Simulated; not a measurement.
# linear Ce chain: one chain at several levels of theory, part 3 of 5

How many channels does the linear Ce chain carry, and how sure is the answer?

DFT PBE, plane waves, PAW; relaxation of a chain's period (the session's first sound run).

So far, conductance of the lead as this run defines it (G₀): step 3 (the perfect wire, level PBE, cutoff 420 eV) 2.54; step 5 (the perfect wire, level PBEsol, cutoff 420 eV) 2.80.

In doubt: a part-filled 4f shell, where there is one, can sit in one of many states (steps 2, 3, 4, 5, 6, 7, 8, 9), so energies may not be the lowest and differences between runs may mislead; derivatives with an open 4f shell can jump between states (steps 2, 4, 6, 8, 11), which bears on forces and vibrations.

## (6) The relaxed wire, cutoff 500 eV

This step: DFT r2SCAN, plane waves, PAW; relaxation of a chain's period.

The relaxation is repeated under another functional. r2SCAN also reads the kinetic-energy density; it often gives larger moments and wider gaps than PBE, at a higher cost. Against the first PBE run of this kind, the cutoff is 500 eV against 420.

input.yaml reads:

```yaml
crystal:
  lattice:
    - [7.5, 0.0, 0.0]
    - [0.0, 7.5, 0.0]
    - [0.0, 0.0, 3.7944]
  atoms:
    - { symbol: Ce, position: [0.5, 0.5, 0.0], spin: 1.0 }
magnetization:
  spin_polarized: true
kpoints:
  mp_grid: { grid: [1, 1, 22] }
scf:
  occupations: { method: fermi_dirac, width: 0.05 }
hamiltonian:
  xc: r2scan
relax:
  cell: { fix: [a, b, alpha, beta, gamma] }
  max_steps: 60
```

Run with:

```console
dft run input.yaml --threads 4 --pin off --max-ram 8192MiB --backend cpu --events-out ev --progress --plain --runs-dir out
```

Numbers of over 12 decimals in the logs are rounded to 6 here.

The log of the run:

```text
[...]
Crystal: 1 atoms, lattice volume = 213.435 Å³
Basis set: ecut = 500 eV, 5429 PW (Γ), exchange–correlation on 240×240×120 points (64 copies of the dense FFT grid, shifted against one another)
Bands: 16, of which v1, the nominal top of the filled ones, is band 6 counted from 1 (5 counted from 0)
Symmetry: 16 space group operations
[...]
-0.999695       0.000000       0.000000
        0.000000      -0.999695       0.000000
        0.000000       0.000000      -0.004878
  P = ⅓ Tr σ = -0.6681 GPa (-6.681 kbar)
--- Relaxed structure (8 steps of the walk, 8 accepted, 1 SCFs on fresh bases) ---
[...]
cell:  # Å, volume = 167.2291 Å³
    - [7.5, 0.0, 0.0]
    - [0.0, 7.5, 0.0]
    - [0.0, 0.0, 2.972962]
  atoms:
    - { symbol: Ce, position: [0.5, 0.5, 0.0] }
[key lines of the parts left out:]
SCF converged after 15 iterations
Magnetization: 3.3327 μB (7.6663 up, 4.3337 down)
Free energy (F): -6587.527656 eV
Fermi energy:    0.169152 eV
```

Wall time 67 s (4 threads of Arm Neoverse V2, shared host); peak memory 0.96 GiB; 4.2 min of CPU time.

Step by step:

```
step  energy less that of the first step (eV)  largest force component (eV/Å)  pressure (GPa)  volume (Å³)
   1                                   0.0000                          0.0000           -1.19       213.44
   2                                  -0.0936                          0.0000           -1.19       206.45
   3                                  -0.2196                          0.0000           -1.10       196.04
   4                                  -0.3122                          0.0000           -0.99       185.64
   5                                  -0.3848                          0.0000           -0.90       175.23
   6                                  -0.4058                          0.0000           -0.56       164.83
   7                                  -0.4081                          0.0000           -0.69       167.91
   8                                  -0.4084                          0.0000           -0.66       167.23
  9*                                  -0.4075                          0.0000           -0.67       167.23
```

Relaxation steps marked * repeat the geometry before them on a plane-wave basis chosen anew for their cell, so energy and pressure can jump there.

```
cell as run  before  after   change
      c (Å)   3.794  2.973  -21.6 %
```

The relaxed structure:

```cif
data_structure
_symmetry_space_group_name_H-M 'P 1'
_symmetry_Int_Tables_number 1
_cell_length_a 7.5000
_cell_length_b 7.5000
_cell_length_c 2.9730
_cell_angle_alpha 90.000
_cell_angle_beta 90.000
_cell_angle_gamma 90.000
_cell_volume 167.23
loop_
_atom_site_label
_atom_site_type_symbol
_atom_site_fract_x
_atom_site_fract_y
_atom_site_fract_z
_atom_site_occupancy
Ce1 Ce 0.50000 0.50000 0.00000 1
```

The cell's length comes to 2.973 Å, +9.0 % against the first run, with an absolute moment of 3.34 μB a cell. That is -22 % against the start, more than a small adjustment.

The cell shrank by 21.6 % in its periodic edges.

## (7) Bands of the perfect wire, level r2SCAN, cutoff 500 eV

This step: DFT r2SCAN, plane waves, PAW; channels and complex bands of a perfect chain.

The channels are counted again under r2SCAN, at the period that it gave. Its window is narrower, to save time.

input.yaml, the sections that differ from step 6:

```yaml
crystal:
  lattice:
    - [7.5, 0.0, 0.0]
    - [0.0, 7.5, 0.0]
    - [0.0, 0.0, 2.9729623161]
  atoms:
    - { symbol: Ce, position: [0.5, 0.5, 0.0], spin: 1.99 }
kpoints:
  mp_grid: { grid: [1, 1, 27] }
  band_path: { path: ["Γ", Z], npoints: 60 }
output:
  transmission:
    e_range: [-0.7, 0.7]
    de: 0.035
    kmesh: [1, 1]
    reduced_basis: true
    leads: [[0, 0]]
  dos: { projected: true, e_range: [-6, 4] }
# magnetization, scf, hamiltonian: as in step 6
# relax: removed
```

The log of the run:

```text
[...]
Crystal: 1 atoms, lattice volume = 167.229 Å³
Basis set: ecut = 500 eV, 4283 PW (Γ), exchange–correlation on 240×240×96 points (64 copies of the dense FFT grid, shifted against one another)
Bands: 16, of which v1, the nominal top of the filled ones, is band 6 counted from 1 (5 counted from 0)
Symmetry: 16 space group operations
[...]
k-points: 14 of 27
[...]
--- Transmission ---
  basis      : 593 plane waves across, 4 finite elements along
  points     : 1, standing for a mesh of 1 x 1
[...]
crystal 0  : Ce1, at the sites [0, 0], period 2.9730 Å: whole cells are its period
[...]
filled         : 5.7 meV over the level at which it is neutral
    channels       : 3.000000e0 up, 2.000000e0 down
[...]
[key lines of the parts left out:]
SCF converged after 2 iterations
Magnetization: 2.3579 μB (7.1789 up, 4.8211 down)
Free energy (F): -6587.523837 eV
Fermi energy:    0.287489 eV
```

Elapsed: 6.9 min, on 4 threads; peak memory 1.9 GiB.

Open channels of the lead against energy, zero at the Fermi level:

```
energy (eV)  spin up  spin down
     -0.700        4          2
     -0.665        4          2
     -0.595        4          2
     -0.560        4          2
     -0.490        3          2
     -0.455        2          2
     -0.420        2          2
     -0.350        2          2
     -0.315        2          2
     -0.280        2          2
     -0.210        2          2
     -0.175        2          2
     -0.105        2          2
     -0.070        2          2
     -0.035        3          2
      0.000        3          2
      0.035        3          2
      0.070        3          2
      0.105        3          2
      0.175        3          3
      0.210        4          3
      0.280        3          3
      0.315        3          3
      0.350        3          3
      0.420        4          3
      0.455        4          4
      0.490        4          4
      0.560        4          4
      0.595        4          4
      0.665        4          5
      0.700        4          5
```

At the computed energy nearest the Fermi level there are 3 spin-up and 2 spin-down channels, and the thermal average gives 2.47 G₀. The absolute moment is 2.61 μB here against 3.34 μB at the end of the relaxation, so the two runs did not end in the same magnetic state.

## (8) Relaxing the period

This step: DFT LDA, plane waves, PAW; relaxation of a chain's period.

The relaxation is repeated under another functional. LDA has no gradient terms and tends to overbind, so it marks the short end of the likely bond lengths.

input.yaml, the sections that differ from step 7:

```yaml
crystal:
  lattice:
    - [7.5, 0.0, 0.0]
    - [0.0, 7.5, 0.0]
    - [0.0, 0.0, 3.7944]
  atoms:
    - { symbol: Ce, position: [0.5, 0.5, 0.0], spin: 1.0 }
kpoints:
  mp_grid: { grid: [1, 1, 22] }
hamiltonian:
  xc: lda
relax:
  cell: { fix: [a, b, alpha, beta, gamma] }
  max_steps: 60
# magnetization, scf: as in step 7
# output: removed
```

The log of the run:

```text
[...]
Crystal: 1 atoms, lattice volume = 213.435 Å³
Basis set: ecut = 420 eV, 4157 PW (Γ)
Bands: 16, of which v1, the nominal top of the filled ones, is band 6 counted from 1 (5 counted from 0)
Symmetry: 16 space group operations
[...]
k-points: 12 of 22
[...]
Starting moments: Σ|m| = 1 μB on 1 of 1 site
[...]
-0.759487      -0.000000       0.000000
       -0.000000      -0.759487       0.000000
        0.000000       0.000000      -0.038621
  P = ⅓ Tr σ = -0.5192 GPa (-5.192 kbar)
--- Relaxed structure (10 steps of the walk, 10 accepted, 1 SCFs on fresh bases) ---
[...]
cell:  # Å, volume = 145.2999 Å³
    - [7.5, 0.0, 0.0]
    - [0.0, 7.5, 0.0]
    - [0.0, 0.0, 2.583110]
  atoms:
    - { symbol: Ce, position: [0.5, 0.5, 0.0] }
[key lines of the parts left out:]
SCF converged after 10 iterations
Magnetization: 1.3738 μB (6.6869 up, 5.3131 down)
Free energy (F): -6394.838912 eV
Fermi energy:    0.266025 eV
```

Elapsed: 16 s, on 4 threads; peak memory 0.46 GiB.

Relaxation path:

```
step  energy less that of the first step (eV)  largest force component (eV/Å)  pressure (GPa)  volume (Å³)
   1                                   0.0000                          0.0000           -1.29       213.44
   2                                  -0.1380                          0.0000           -1.30       204.98
   3                                  -0.3035                          0.0000           -1.26       194.58
   4                                  -0.4538                          0.0000           -1.22       184.17
   5                                  -0.6343                          0.0000           -1.45       173.77
   6                                  -0.8308                          0.0000           -1.40       163.36
   7                                  -0.9866                          0.0000           -1.04       152.96
   8                                  -1.0272                          0.0000           -0.21       142.55
   9                                  -1.0325                          0.0000           -0.52       145.50
  10                                  -1.0326                          0.0000           -0.52       145.30
 11*                                  -1.0311                          0.0000           -0.52       145.30
```

Relaxation steps marked * repeat the geometry before them on a plane-wave basis chosen anew for their cell, so energy and pressure can jump there.

```
cell as run  before  after   change
      c (Å)   3.794  2.583  -31.9 %
```

The relaxed structure:

```
Ce
1.0
     7.50000    0.00000    0.00000
     0.00000    7.50000    0.00000
     0.00000    0.00000    2.58311
Ce
1
Cartesian
  3.7500 3.7500 0.0000
```

The cell's length comes to 2.583 Å, -5.3 % against the first run, with an absolute moment of 1.38 μB a cell. That is -32 % against the start, more than a small adjustment.

The cell shrank by 31.9 % in its periodic edges.

## (9) Bands of the perfect wire, level LDA, cutoff 420 eV

This step: DFT LDA, plane waves, PAW; channels and complex bands of a perfect chain.

The channels are counted again under LDA, at the period that it gave.

input.yaml, the sections that differ from step 8:

```yaml
crystal:
  lattice:
    - [7.5, 0.0, 0.0]
    - [0.0, 7.5, 0.0]
    - [0.0, 0.0, 2.5831098693]
  atoms:
    - { symbol: Ce, position: [0.5, 0.5, 0.0], spin: 1.05 }
kpoints:
  mp_grid: { grid: [1, 1, 31] }
  band_path: { path: ["Γ", Z], npoints: 60 }
output:
  transmission:
    e_range: [-2, 2]
    de: 0.035
    kmesh: [1, 1]
    reduced_basis: true
    leads: [[0, 0]]
  dos: { projected: true, e_range: [-6, 4] }
# magnetization, scf, hamiltonian: as in step 8
# relax: removed
```

The log of the run:

```text
[...]
Crystal: 1 atoms, lattice volume = 145.300 Å³
Basis set: ecut = 420 eV, 2857 PW (Γ)
Bands: 16, of which v1, the nominal top of the filled ones, is band 6 counted from 1 (5 counted from 0)
Symmetry: 16 space group operations
[...]
k-points: 16 of 31
[...]
Starting moments: Σ|m| = 1.05 μB on 1 of 1 site
[...]
--- Transmission ---
  basis      : 497 plane waves across, 4 finite elements along
  points     : 1, standing for a mesh of 1 x 1
[...]
crystal 0  : Ce1, at the sites [0, 0], period 2.5831 Å: whole cells are its period
[...]
filled         : 12.5 meV under the level at which it is neutral
    channels       : 4.000000e0 up, 3.000000e0 down
[...]
[key lines of the parts left out:]
SCF converged after 13 iterations
Magnetization: 1.4249 μB (6.7125 up, 5.2875 down)
Free energy (F): -6394.837877 eV
Fermi energy:    0.264260 eV
```

Wall time 42 s (4 threads); peak memory 0.63 GiB.

At the computed energy nearest the Fermi level there are 4 spin-up and 3 spin-down channels, and the thermal average gives 3.41 G₀.

## (10) Comparing the runs

Times are for 4 threads of Arm Neoverse V2, shared host. The runs compared:

```
no.   level  conductance of the lead as this run defines it (G₀)  absolute moment (μB)     time  memory (GiB)
  1     PBE                                                2.538                 1.672     68 s          0.68
  2  PBEsol                                                2.805                 1.543     51 s          0.67
  3  r2SCAN                                                2.471                 2.613  6.9 min           1.9
  4     LDA                                                3.408                 1.426     42 s          0.63
```

## (11) Relaxing the period, cutoff 660 eV

This step: DFT PBE, plane waves, PAW (JTH); relaxation of a chain's period.

The same functional on other atomic datasets tests how far the result hangs on the treatment of the cores. Against the first PBE run of this kind, the cutoff is 660 eV against 420.

input.yaml, the sections that differ from step 9:

```yaml
crystal:
  lattice:
    - [7.5, 0.0, 0.0]
    - [0.0, 7.5, 0.0]
    - [0.0, 0.0, 3.7944]
  atoms:
    - { symbol: Ce, position: [0.5, 0.5, 0.0], spin: 1.0 }
kpoints:
  mp_grid: { grid: [1, 1, 22] }
hamiltonian:
  xc: pbe
  pseudopotentials: { kind: paw, source: jth }
relax:
  cell: { fix: [a, b, alpha, beta, gamma] }
  max_steps: 60
# magnetization, scf: as in step 9
# output: removed
```

The log of the run:

```text
[...]
-0.722475       0.000000       0.000000
        0.000000      -0.722475       0.000000
        0.000000       0.000000       0.009767
  P = ⅓ Tr σ = -0.4784 GPa (-4.784 kbar)
--- Relaxed structure (9 steps of the walk, 8 accepted, 1 SCFs on fresh bases) ---
[...]
cell:  # Å, volume = 154.6453 Å³
    - [7.5, 0.0, 0.0]
    - [0.0, 7.5, 0.0]
    - [0.0, 0.0, 2.749249]
  atoms:
    - { symbol: Ce, position: [0.5, 0.5, 0.0] }
[key lines of the parts left out:]
SCF converged after 10 iterations
Magnetization: 1.7166 μB (6.8583 up, 5.1417 down)
Free energy (F): -6556.068661 eV
Fermi energy:    0.293381 eV
```

Wall time 28 s (4 threads); peak memory 0.67 GiB.

The cell's length comes to 2.749 Å, +0.8 % against the first run, with an absolute moment of 1.72 μB a cell. That is -28 % against the start, more than a small adjustment.

## (12) The relaxed wire

This step: DFT PBE, plane waves, PAW; relaxation of a chain's period.

The same relaxation without spin shows what magnetism does to the bond.

input.yaml, the sections that differ from step 11:

```yaml
crystal:
  lattice:
    - [7.5, 0.0, 0.0]
    - [0.0, 7.5, 0.0]
    - [0.0, 0.0, 3.7944]
  atoms:
    - { symbol: Ce, position: [0.5, 0.5, 0.0] }
hamiltonian:
  xc: pbe
# kpoints, scf, relax: as in step 11
# magnetization: removed
```

The log of the run:

```text
[...]
Crystal: 1 atoms, lattice volume = 213.435 Å³
Basis set: ecut = 420 eV, 4157 PW (Γ), exchange–correlation on 108×108×54 points (8 copies of the dense FFT grid, shifted against one another)
Bands: 16, of which v1, the nominal top of the filled ones, is band 6 counted from 1 (5 counted from 0)
Symmetry: 16 space group operations
[...]
k-points: 12 of 22
[...]
--- Stress (GPa, compression-positive) ---
       -0.698769       0.000000       0.000000
        0.000000      -0.698769       0.000000
        0.000000       0.000000       0.007412
  P = ⅓ Tr σ = -0.4634 GPa (-4.634 kbar)
--- Relaxed structure (10 steps of the walk, 10 accepted, 2 SCFs on fresh bases) ---
[...]
cell:  # Å, volume = 150.8304 Å³
    - [7.5, 0.0, 0.0]
    - [0.0, 7.5, 0.0]
    - [0.0, 0.0, 2.681429]
  atoms:
    - { symbol: Ce, position: [0.5, 0.5, 0.0] }
[key lines of the parts left out:]
SCF converged after 7 iterations
Free energy (F): -6573.175712 eV
Fermi energy:    0.385979 eV
```

Run time: 9.3 s. Hardware: 4 threads; peak memory 0.44 GiB; 33 s of CPU time.

The cell's length comes to 2.681 Å, -1.7 % against the first run, with spin left out. That is -29 % against the start, more than a small adjustment.

## (13) Comparing the runs

Times are for 4 threads of Arm Neoverse V2, shared host. The runs compared:

```
no.           level  cell length along the wire (Å)  absolute moment (μB)   time  memory (GiB)
  1             PBE                           2.727                 1.744   21 s           0.5
  2          PBEsol                           2.635                 1.462   23 s          0.49
  3          r2SCAN                           2.973                 3.345   67 s          0.96
  4             LDA                           2.583                 1.376   16 s          0.46
  5  PBE, JTH files                           2.749                 1.717   28 s          0.67
  6    PBE, no spin                           2.681                     0  9.3 s          0.44
```

[end of part 3 of 5]

[Logs are printed without paths, hosts, clocks, repeated set-up lines and the standing remarks that a program may print on its own settings, such as how far it seeks lower states.]

[Hosts, paths, dates, database ids (printed as entryN), source tags and the programs' standing remarks are cut or masked in the printed files.]
